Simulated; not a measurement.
# Photoemission of amorphous Li3PO4, part 2 of 3

Wanted: XPS lines and valence band of amorphous Li3PO4, from a random start taken through short hot and cool dynamics.

DFT, PBE, plane-wave PAW, scalar-relativistic; PAW set soft_1.

So far. Step 5 (Dynamics at 300 K): Beyond half the shortest lattice vector, 3.8 Å, g(r) counts periodic images.

## (6) Relaxation

The quenched cell is relaxed to a local minimum.

input.yaml reads:

```yaml
crystal:
  lattice:
    - [7.5885519432, 0.0, 0.0]
    - [0.0, 7.5885519432, 0.0]
    - [0.0, 0.0, 7.5885519432]
  atoms:
    - { symbol: Li, position: [0.4579999667, 0.8713088657, 0.3369437822] }
    - { symbol: Li, position: [0.5146537608, 1.2223515495, 0.4831457797] }
    - { symbol: Li, position: [0.0190508534, 0.7284313268, 0.4506206367] }
    - { symbol: Li, position: [0.3302475088, 0.1931276363, 0.9544969797] }
    - { symbol: Li, position: [0.7563241407, 1.3260615302, 0.782267514] }
    - { symbol: Li, position: [-0.1092507464, 0.3427624227, 0.4198766194] }
    - { symbol: Li, position: [-0.0190236698, 0.9621415875, 0.8468306304] }
    - { symbol: Li, position: [1.1494231085, 0.755621956, 1.1077649929] }
[... 28 atom lines left out ...]
    - { symbol: O, position: [-0.1624154832, 0.7472178524, 0.6927646115] }
    - { symbol: O, position: [0.0231269033, 0.9148693751, 0.2264492147] }
    - { symbol: O, position: [0.0575554565, 0.538078958, 0.2915358676] }
    - { symbol: O, position: [0.5729095111, 0.4167357888, 0.6265978554] }
kpoints:
  mp_grid: { grid: [2, 2, 2] }
scf:
  occupations: { method: fermi_dirac, width: 0.03 }
  n_extra_bands: 28
hamiltonian:
  xc: pbe
  pseudopotentials: { kind: paw, paw: { folder: soft_1 } }
output:
  forces: true
relax:
  f_tol: 0.05
  max_steps: 60
```

Launch:

```bash
dft run input.yaml --threads 8 --pin off --max-ram 23552MiB --backend cpu --events-out ev --progress --plain --runs-dir out
```

Run time: 89 s. Hardware: 8 threads of Arm Neoverse N1, shared host; peak memory 2.2 GiB; 11 min of CPU time.

Relaxation path:

```tsv
step	energy less that of the first step (eV)	largest force component (eV/Å)
1	0.0000	2.0197
2	-0.9398	1.1235
3	-1.4754	0.2849
4	-1.6237	0.1951
5	-1.6575	0.1570
6	-1.6748	0.1504
7	-1.7283	0.1810
8	-1.7688	0.2515
9	-1.7700	0.4609
10	-1.8290	0.1505
11	-1.8066	0.4336
12	-1.8442	0.0753
13	-1.8507	0.0175
14	-1.8520	0.0606
15	-1.8533	0.0497
```

Relaxation step 11 was tried and not accepted.

The atoms that moved most (Å):

```tsv
atom	dx	dy	dz	length
Li4	-0.376	-0.694	0.402	0.885
Li5	-0.741	0.022	0.150	0.756
O38	-0.090	0.161	-0.523	0.555
Li15	0.320	0.332	0.252	0.525
Li14	0.271	0.190	-0.397	0.516
O27	-0.458	0.039	-0.066	0.465
Li6	0.341	-0.123	0.221	0.425
Li2	-0.007	0.206	-0.363	0.418
```

This step gave:

```yaml
free_energy: -18234.6129 eV
fermi_energy: 5.183 eV
gap_by_band_count: 3.939 eV
```

The relaxation ends 46 meV an atom lower, with a largest force component of 0.050 eV/Å.

## (7) Valence states

The base run gives the projected DOS, from which the spectra are built.

input.yaml reads:

```yaml
crystal:
  lattice:
    - [7.5885519432, 0.0, 0.0]
    - [0.0, 7.5885519432, 0.0]
    - [0.0, 0.0, 7.5885519432]
  atoms:
    - { symbol: Li, position: [0.4671425181, 0.8832201216, 0.336208535] }
    - { symbol: Li, position: [0.5137323017, 1.2495628886, 0.4352739038] }
    - { symbol: Li, position: [0.016894113, 0.702976768, 0.4763412704] }
    - { symbol: Li, position: [0.2807489353, 0.1016704355, 1.0074105374] }
    - { symbol: Li, position: [0.6587204507, 1.3289300021, 0.8020752404] }
    - { symbol: Li, position: [-0.0642558391, 0.3265798602, 0.449065133] }
    - { symbol: Li, position: [0.0026555259, 0.9291195195, 0.8783467592] }
    - { symbol: Li, position: [1.1257270887, 0.725272669, 1.1417302378] }
[... 28 atom lines left out ...]
    - { symbol: O, position: [-0.1329357249, 0.7597889576, 0.6910956046] }
    - { symbol: O, position: [0.0112587244, 0.9360902655, 0.1575119868] }
    - { symbol: O, position: [0.0410029229, 0.5250970369, 0.278011127] }
    - { symbol: O, position: [0.5707835017, 0.4446595353, 0.598400091] }
kpoints:
  mp_grid: { grid: [2, 2, 2] }
scf:
  occupations: { method: fermi_dirac, width: 0.03 }
  n_extra_bands: 28
hamiltonian:
  xc: pbe
  pseudopotentials: { kind: paw, paw: { folder: soft_1 } }
output:
  forces: true
  stress: true
  dos:
    projected:
      site_lists:
        Li: [0, 1, 2, 3, 4, 5, 6, 7, 8, 9, 10, 11, 12, 13, 14]
        P: [15, 16, 17, 18, 19]
        O: [20, 21, 22, 23, 24, 25, 26, 27, 28, 29, 30, 31, 32, 33, 34, 35, 36, 37, 38, 39]
    de: 0.05
    e_range: [-30, 12]
    method: { smearing: { sigma: 0.15, scheme: gaussian } }
  write_density: true
  write_potential: true
  elf: true
  volumetric_format: npy
```

Wall time 13 s (8 threads); peak memory 2.1 GiB.

A gap read on the k-mesh alone can miss the band edges.

This step gave:

```yaml
pressure: -0.03351 GPa
gap_on_the_k_mesh: 3.939 eV
zero_of_energy: valence-band maximum
share_of_occupied_states_in_no_projected_shell: 0.0147 of the occupied states in the window
```

The DOS has structure finer than the step of the table below, so its rows give means over 1 eV, whole bins alone (the curve runs from -22.8 to 9.21 eV). Peaks (eV: height): total -18.2: 46.1, -5.4: 28.2, -3.0: 32.2, -1.4: 33.3; O 2p -5.4: 19.8, -3.0: 29.8, -1.4: 32.5, -0.1: 8.48; P 3p -18.2: 8.30, -5.4: 4.79, 5.8: 2.78, 8.6: 4.49; O 2s -20.3: 7.56, -19.8: 9.63, -18.2: 35.6, -14.0: 6.04; Li 2s 5.3: 2.72, 6.2: 2.88, 6.7: 3.33, 7.1: 3.74.

* holds the states left over by the projection beside any projected weight of its own. Table of DOS by E, zero at the valence-band maximum; means over each step; values in states/eV/cell:

```tsv
E (eV)	total	O 2p	P 3p	O 2s	Li 2s	Li 2p*	P 3s
-22	0	0	0	0	0	0	0
-21	4.08	0.362	0.00490	2.35	0.357	0	0.987
-20	7.85	0.630	0.112	5.20	0.509	0	1.37
-19	0.671	0.0178	0.109	0.514	0.0229	0	0.00300
-18	25.4	0.469	4.50	19.7	0.488	0	0.0108
-17	0.0248	4.4e-4	0.00424	0.0195	4.2e-4	0	6.2e-6
-16	0	0	0	0	0	0	0
-15	6.3e-5	0	0	5.7e-5	0	0	0
-14	2.00	0.139	6.6e-4	1.81	0.0465	0	3.9e-4
-13	0	0	0	0	0	0	0
-12	0	0	0	0	0	0	0
-11	0	0	0	0	0	0	0
-10	0.00983	0.00273	0.00229	0.00212	1.0e-4	9.2e-5	0.00248
-9	1.99	0.551	0.466	0.433	0.0190	0.0187	0.502
-8	5.84	3.34	0.0153	1.37	0.188	0.0481	0.889
-7	2.16	1.27	0.0342	0.468	0.0466	0.0201	0.317
-6	12.4	8.40	2.46	0.974	0.367	0.140	0.0209
-5	17.4	12.8	2.50	1.50	0.411	0.221	0.00783
-4	10.7	9.58	0.228	0.101	0.545	0.251	0.0159
-3	29.4	27.1	0.485	0.174	0.768	0.874	0.0221
-2	17.1	16.4	0.166	0.0345	0.124	0.369	0.00659
-1	18.9	18.0	0.232	0.0309	0.151	0.316	0.156
0	4.06	3.89	0.0147	0.00430	0.0435	0.0987	0.00886
1	0	0	0	0	0	0	0
2	0	0	0	0	0	0	0
3	4.6e-5	0	0	0	6.5e-6	0	0
4	2.05	1.41	0.0187	0.214	0.299	0.108	0.00328
5	2.49	0.346	0.281	0.441	1.10	0.261	0.0671
6	7.87	1.26	1.56	0.846	2.34	1.58	0.282
7	10.4	1.20	1.42	0.668	3.07	3.46	0.619
8	12.6	1.67	2.67	0.636	2.29	4.45	0.844
```

Sums over each group's atoms; a table of it gives point samples, which can step over narrow peaks. DOS of the group against E, zero at the valence-band maximum; values in states/eV:

```tsv
E (eV)	O: O 2p	P: P 3p	O: O 2s	Li: Li 2s	P: P 3s
-22	0	0	0	0	0
-20	0.386	0.132	3.39	0.277	0.918
-18	0.640	6.16	27.4	0.577	0.0142
-16	0	0	0	0	0
-14	0.331	0.00158	4.31	0.111	9.4e-4
-12	0	0	0	0	0
-10	0	0	0	0	0
-8	3.95	0.0136	1.59	0.244	1.05
-6	8.15	2.84	0.875	0.394	0.0368
-4	7.84	0.111	0.0866	0.490	0.00808
-2	7.45	0.0769	0.0112	0.0418	0.00187
0	6.60	0.00826	0.00685	0.0828	0.00271
2	0	0	0	0	0
4	3.44	0.0391	0.492	0.665	0.00634
6	1.31	1.84	0.852	2.14	0.268
8	1.67	2.72	0.629	2.17	0.925
```

Simulated valence spectra by photon energy, shown to 13 eV, since a deeper line would dwarf them at some energies; the 100 % can be that line's tail at the edge; this run's widths, added to any smearing of the DOS itself: Gaussian 0.6 eV, Lorentzian 0.2 eV plus 0.03 an eV of depth. Table of intensity by binding energy, zero at the valence-band maximum; values in % of the maximum within 13 eV:

```tsv
binding energy (eV)	21.2 eV	150 eV	1253.6 eV	1486.7 eV	8047.8 eV
-1.0	2.07	2.19	1.61	1.55	0.962
-0.5	6.05	6.13	3.38	3.13	1.42
0.0	20.1	20.1	9.80	8.89	3.41
0.5	29.3	29.6	17.6	16.6	10.4
1.0	68.1	67.9	32.9	29.9	12.0
1.5	88.6	87.8	38.3	33.8	8.08
2.0	64.0	63.7	28.9	25.7	6.54
2.5	86.2	86.0	40.8	36.5	10.2
3.0	99.8	99.8	49.3	44.5	14.0
3.5	81.8	82.3	43.7	40.0	14.7
4.0	43.6	44.8	28.3	26.5	12.5
4.5	29.9	34.2	35.9	35.4	23.4
5.0	49.1	60.6	78.8	78.6	54.7
5.5	57.2	72.2	98.7	98.7	68.8
6.0	34.5	43.9	61.1	61.1	43.0
6.5	11.9	15.8	26.1	26.6	22.1
7.0	9.07	14.5	37.5	39.6	42.7
7.5	14.5	25.6	76.5	81.5	91.9
8.0	12.4	22.3	68.5	73.1	82.8
8.5	4.98	9.40	29.9	31.9	36.2
9.0	3.68	8.52	32.2	34.6	40.8
9.5	2.68	6.51	25.2	27.1	31.9
10.0	1.18	2.69	9.53	10.2	11.3
10.5	0.725	1.70	5.75	6.09	6.35
11.0	0.545	1.44	5.02	5.31	5.32
11.5	-	1.39	5.14	5.43	5.32
12.0	-	1.48	5.87	6.19	5.98
12.5	-	1.78	7.56	7.99	7.63
```

Maxima picked by a test of local sharpness, so broad peaks and shoulders can be missing; peaks within 0.45 eV of a curve's cut are left out. Valence peaks, by row:

```tsv
photon energy (eV)	binding energy (eV)	height (% of the maximum within 13 eV)	main shell	its share (%)
21.2	7.668	15.24	O 2p	96.87
21.2	5.367	58.23	O 2p	94.53
21.2	2.967	100	O 2p	98.72
21.2	1.367	91.01	O 2p	99.61
150	20.12	33.83	O 2s	84.88
150	18.12	96.29	O 2s	91.98
150	14.07	11.37	O 2s	93.39
150	9.117	8.772	O 2s	39.67
150	7.668	27.26	O 2p	53.37
150	5.418	73.33	O 2p	73.8
150	2.967	100	O 2p	97.23
150	1.367	90.19	O 2p	98.99
1254	20.17	178.8	O 2s	82.51
1254	18.12	473.3	O 2s	96.59
1254	14.07	55.6	O 2s	98.58
1254	9.168	33.97	O 2s	52.9
1254	7.718	82.81	O 2s	62.85
1254	5.418	100	O 2s	62.03
1254	3.067	49.44	O 2p	77.13
1254	1.367	39.56	O 2p	89.31
1487	20.17	191.3	O 2s	81.65
1487	18.12	499.6	O 2s	96.88
1487	14.07	58.81	O 2s	98.66
1487	9.168	36.47	O 2s	52.17
1487	7.718	88.35	O 2s	62.37
1487	5.418	100	O 2s	65.67
1487	3.067	44.68	O 2p	73.75
1487	1.367	35.02	O 2p	87.17
8048	20.27	205.4	O 2s	70.5
8048	18.12	462.4	O 2s	98.46
8048	14.07	55.31	O 2s	98.7
8048	9.168	43.24	P 3s	57.18
8048	7.718	100	O 2s	51.83
8048	5.418	69.76	O 2s	88.56
8048	3.317	14.94	O 2s	55.56
8048	0.7675	13.23	P 3s	69.2
```

The intensity has structure finer than the step of the table below, so its rows give means over 1 eV, whole bins alone (the curve runs from -22.8 to 1.41 eV). Peaks (eV: height): P K-beta -18.1: 85.6, -5.5: 100.0; P K-beta, E along x -18.1: 82.5, -5.5: 103; P K-beta, E along y -18.1: 83.9, -5.5: 99.6; P K-beta, E along z -18.2: 90.4, -5.5: 97.7; P L2,3 -20.5: 99.7, -9.2: 42.9, -7.7: 79.8, -0.7: 17.7.

Shapes are the site's partial DOS without matrix elements, which overweights lines from ligand s bands. Intensity against emission energy less the core level's binding energy, zero at the valence-band maximum; means over each step; 7 of 9 lines; values in % of the unpolarised maximum:

```tsv
emission energy less the core level's binding energy (eV)	P K-beta	P K-beta, E along x	P K-beta, E along y	P K-beta, E along z	P L2,3	O K	O K, E along x
-22	2.32	2.33	2.24	2.39	9.98	0.292	0.300
-21	4.47	4.57	4.32	4.53	61.8	1.24	1.27
-20	10.9	11.3	10.4	11.1	73.4	1.72	1.85
-19	37.1	37.4	33.9	39.8	15.3	0.928	0.999
-18	75.0	72.2	74.1	78.6	4.19	1.20	1.18
-17	25.9	24.6	27.0	26.2	1.86	0.389	0.381
-16	7.42	7.12	7.54	7.59	1.10	0.211	0.217
-15	3.56	3.45	3.57	3.65	0.788	0.261	0.301
-14	2.27	2.23	2.26	2.32	0.664	0.535	0.700
-13	1.77	1.76	1.76	1.79	0.621	0.308	0.340
-12	1.69	1.71	1.68	1.69	0.735	0.328	0.333
-11	2.16	2.24	2.14	2.11	1.25	0.466	0.467
-10	5.65	6.07	5.51	5.36	8.02	1.09	1.08
-9	11.3	12.3	11.0	10.7	30.7	3.06	3.03
-8	6.81	7.16	6.84	6.44	55.4	11.0	11.0
-7	15.6	16.4	15.6	14.9	29.3	9.20	9.07
-6	70.9	73.5	69.7	69.6	3.46	32.1	31.5
-5	71.8	70.9	74.4	70.1	1.41	44.7	45.9
-4	22.1	21.9	23.0	21.3	1.64	44.8	43.9
-3	17.8	18.6	18.5	16.3	1.90	94.2	93.1
-2	9.30	9.35	10.0	8.53	0.916	70.9	75.0
-1	7.58	7.64	7.95	7.15	9.81	65.1	62.8
0	3.53	3.59	3.65	3.35	2.71	17.6	14.5
```

Electrostatic potential energy in the ac plane at fractional y = 0.575, with atoms of Li and P and O within 0.2 Å of it. With pseudopotentials it is smooth inside the atoms' cores, unlike the true potential.

Values in eV, 11 rows by 16 columns, each cell a mean:
```
  3   1   5   5  -7 -24 -13   3   6   7   7   3 -19 -20  -1   0
-21  -3   5   6  -4 -17  -8   4   6   5   5   3 -12 -20 -27 -31
-27  -2   7   7   6   5   6   7   5  -3  -8   1   3  -8 -32 -34
 -3   5   8   7   6   4   4   6   5   1  -1   3   6   3  -5 -10
  5   7   7   6  -3 -21 -16   2   7   7   7   8   8   8   7   6
  5   6   7   5  -2 -16 -12   2   7   8   8   8   8   8   7   5
  4   5   7   6   5   4   5   7   7   8   8   8   8   8   8   6
-24 -20   2   3   4   4   6   8   6   4   2   5   7   8   8   1
-11  -9   1   1  -8 -29 -26   0   3 -14 -25  -9   4   7   8   5
  7   6   4   4  -3 -23 -21   2   3 -11 -20  -6   5   7   8   8
  7   7   7   7   5   3   4   6   6   5   4   6   7   7   7   7
```
Columns run along a (7.6 Å; values clipped at the 3rd and 97th percentile), rows up along c (7.6 Å). Atoms in or near the plane, at fractional coordinates: Li at (0.34, 0.91), Li at (0.63, 0.18), Li at (0.35, 0.54), P at (0.95, 0.79), O at (0.36, 0.18).

ELF in the ac plane at fractional y = 0.575, with atoms of Li and P and O within 0.2 Å of it. It is the smooth field of the valence electrons, not physical close to the nuclei.

Ten even steps from '_' (0.05 × 1e-1) to '@' (9.61 × 1e-1), each cell a mean:
```
==**####--__::==..________::**%%%%%%##--..
++##%%##++__**@@++________--##%%%%####++--
**######++__==**::________..**%%%%##%%++::
--++++==--__________________::**####**::__
::--::..________......________..--==--____
**==::________..::..______..____..::::::==
##**--..________..____......______..::--**
****==..____________::++**==::______..::==
++++--______::**--__--####**--________..--
::....______==@@##__--##**==..__________..
____________..++--__..==--..______________
..::..________________..________________..
**##++::______________________________::++
%%%%##==......::::::__________________==##
%%%%##++::::++******--______________..++%%
%%%%##++::++##%%%%%%**__..--..______..++%%
%%%%**--::**##++**%%**__++@@%%________==##
**++--..::**##++##%%**__++@@%%________..==
....____..++%%%%%%%%**__..==::____________
__________::++####**==________::====::____
..====--..____......________==##%%##++..__
```
Columns run along a (7.6 Å), rows up along c (7.6 Å). Atoms in or near the plane, at fractional coordinates: Li at (0.34, 0.91), Li at (0.63, 0.18), Li at (0.35, 0.54), P at (0.95, 0.79), O at (0.36, 0.18).

Valence density in the ac plane at fractional y = 0.575, with atoms of Li and P and O within 0.2 Å of it. It is the smooth field of the valence electrons, not physical close to the nuclei.

Values in e/Å³, 11 rows by 16 columns, each cell a mean:
```
0.5 0.8 0.6 0.2 0.6 3.7 1.3 0.0 0.0 0.0 0.1 0.7 2.4 2.3 0.8 0.3
0.8 0.8 0.5 0.2 0.4 2.3 0.8 0.1 0.0 0.0 0.1 0.5 1.7 2.0 1.1 0.5
0.6 0.4 0.1 0.1 0.0 0.1 0.1 0.1 0.1 0.2 0.4 0.1 0.2 0.5 0.5 0.4
0.7 0.4 0.1 0.0 0.0 0.1 0.1 0.1 0.2 0.3 0.3 0.1 0.1 0.2 0.4 0.7
0.3 0.2 0.1 0.0 0.2 2.7 1.7 0.1 0.2 0.3 0.2 0.1 0.0 0.0 0.1 0.2
0.1 0.1 0.0 0.0 0.2 1.9 1.1 0.1 0.1 0.1 0.0 0.0 0.0 0.0 0.0 0.1
0.4 0.4 0.2 0.1 0.1 0.1 0.0 0.0 0.0 0.0 0.0 0.0 0.0 0.0 0.0 0.2
2.9 2.4 0.6 0.2 0.3 0.5 0.4 0.2 0.0 0.0 0.0 0.0 0.0 0.0 0.1 0.7
1.7 1.5 0.5 0.4 1.3 4.5 4.1 0.9 0.1 1.4 4.0 0.6 0.0 0.0 0.1 0.5
0.2 0.2 0.1 0.2 1.0 3.6 3.2 0.7 0.1 1.0 2.7 0.4 0.0 0.0 0.0 0.1
0.1 0.2 0.1 0.1 0.2 0.3 0.3 0.1 0.0 0.0 0.0 0.1 0.3 0.3 0.1 0.1
```
Columns run along a (7.6 Å), rows up along c (7.6 Å). Atoms in or near the plane, at fractional coordinates: Li at (0.34, 0.91), Li at (0.63, 0.18), Li at (0.35, 0.54), P at (0.95, 0.79), O at (0.36, 0.18).

The spectra weight each projected shell by its atomic cross section (Dirac–Hartree–Slater) and angular factor, for linear light with the analyser at 10° from the polarisation. Broadening, on top of any smearing of the DOS itself: a Gaussian of 0.6 eV and a Lorentzian of 0.2 eV plus 0.03 times the binding energy (full widths), Fermi edge at 77 K. Curves are cut 10 eV under the photon energy, above any shell that the free atom's threshold puts out of reach, or at the lower edge of the window: 11.2 eV at 21.2 eV, 22.8 eV at 150 eV, 22.8 eV at 1253.6 eV, 22.8 eV at 1486.7 eV and 22.8 eV at 8047.8 eV. A star in tables and legends marks shells that hold the states left over by the projection (1.5 % of the filled ones), a stand-in for orbitals that the files don't project on. Dipole terms alone, which is rough above 3 keV; no background, satellites or final-state effects.

Share of each shell in the spectrum's area (%), by photon energy:

```tsv
shell	21.2 eV	150 eV	1253.6 eV	1486.7 eV	8047.8 eV
O 2s	0.0	35.8	79.2	80.6	83.0
O 2p	97.8	58.7	9.9	8.3	1.2
P 3s	0.1	1.6	7.3	8.0	14.9
P 3p	1.3	3.6	3.4	3.1	0.8
```

Cross sections used, in Mb an electron:

```tsv
shell	21.2 eV	150 eV	1253.6 eV	1486.7 eV	8047.8 eV
O 2s	-	0.15	0.0015	9.4e-4	7.3e-6
O 2p	2.7	0.098	1.2e-4	6.3e-5	9.4e-8
P 3s	0.075	0.054	0.0011	7.5e-4	1.1e-5
P 3p	0.40	0.052	2.7e-4	1.6e-4	4.8e-7
```

The largest force component on a free atom is 0.050 eV/Å, a little over the usual target of 0.03 eV/Å.

## (8) Z+1 stand-in on atom 1

System of this step: Li14BeP5O20. The cell holds 40 atoms: 1 Be, 14 Li, 5 P and 20 O. Cell: a = 7.589 Å, b = 7.589 Å, c = 7.589 Å, α = 90.0°, β = 90.0°, γ = 90.0°.

An atom with a screened core hole acts much like the next element, so total energies with that element on different sites give core-level shifts.

Edit input.yaml of step 7 so:

```diff
@@ -6,3 +6,3 @@
   atoms:
-    - { symbol: Li, position: [0.4671425181, 0.8832201216, 0.336208535] }
+    - { symbol: Be, position: [0.4671425181, 0.8832201216, 0.336208535] }
     - { symbol: Li, position: [0.5137323017, 1.2495628886, 0.4352739038] }
@@ -50,3 +50,3 @@
   occupations: { method: fermi_dirac, width: 0.03 }
-  n_extra_bands: 28
+  n_extra_bands: 30
 hamiltonian:
@@ -57,14 +57 @@
   stress: true
-  dos:
-    projected:
-      site_lists:
-        Li: [0, 1, 2, 3, 4, 5, 6, 7, 8, 9, 10, 11, 12, 13, 14]
-        P: [15, 16, 17, 18, 19]
-        O: [20, 21, 22, 23, 24, 25, 26, 27, 28, 29, 30, 31, 32, 33, 34, 35, 36, 37, 38, 39]
-    de: 0.05
-    e_range: [-30, 12]
-    method: { smearing: { sigma: 0.15, scheme: gaussian } }
-  write_density: true
-  write_potential: true
-  elf: true
-  volumetric_format: npy
```

Run time: 10 s. Hardware: 8 threads; peak memory 2.2 GiB.

This run has no spin polarisation although its electron count is odd.

This step gave:

| Property | Result |
| --- | --- |
| free energy | -18118.0536 eV |
| energy at zero smearing | -18118.0436 eV |
| smearing term TS | 0.01997 eV |
| Fermi energy | 7.062 eV |
| pressure | 0.3822 GPa |

Forces of up to 1.65 eV/Å remain, so this geometry is not at rest at this level.

## (9) Z+1 stand-in on atom 2

System of this step: Li14BeP5O20. The cell holds 40 atoms: 14 Li, 1 Be, 5 P and 20 O. Cell: a = 7.589 Å, b = 7.589 Å, c = 7.589 Å, α = 90.0°, β = 90.0°, γ = 90.0°.

The same swap on atom 2.

Edit input.yaml of step 8 so:

```diff
@@ -6,4 +6,4 @@
   atoms:
-    - { symbol: Be, position: [0.4671425181, 0.8832201216, 0.336208535] }
-    - { symbol: Li, position: [0.5137323017, 1.2495628886, 0.4352739038] }
+    - { symbol: Li, position: [0.4671425181, 0.8832201216, 0.336208535] }
+    - { symbol: Be, position: [0.5137323017, 1.2495628886, 0.4352739038] }
     - { symbol: Li, position: [0.016894113, 0.702976768, 0.4763412704] }
```

It took 9.9 s on 8 threads; peak memory 2.2 GiB; 75 s of CPU time.

This step gave:

```
free energy             : -18118.6140 eV
energy at zero smearing : -18118.5986 eV
smearing term TS        : 0.03098 eV
Fermi energy            : 7.232 eV
pressure                : 0.1504 GPa
```

The run ends at a pressure of 0.15 GPa, with forces up to 4.7 eV/Å.

[end of part 2 of 3]

[Logs are printed without paths, hosts, clocks, repeated set-up lines and the standing remarks that a program may print on its own settings, such as how far it seeks lower states.]

[Hosts, paths, dates, database ids (printed as entryN), source tags and the programs' standing remarks are cut or masked in the printed files.]

[Maps of the electrostatic potential energy from the program leave out the sawtooth potential of an applied field or a dipole correction, so their vacuum need not be flat; work functions include it.]
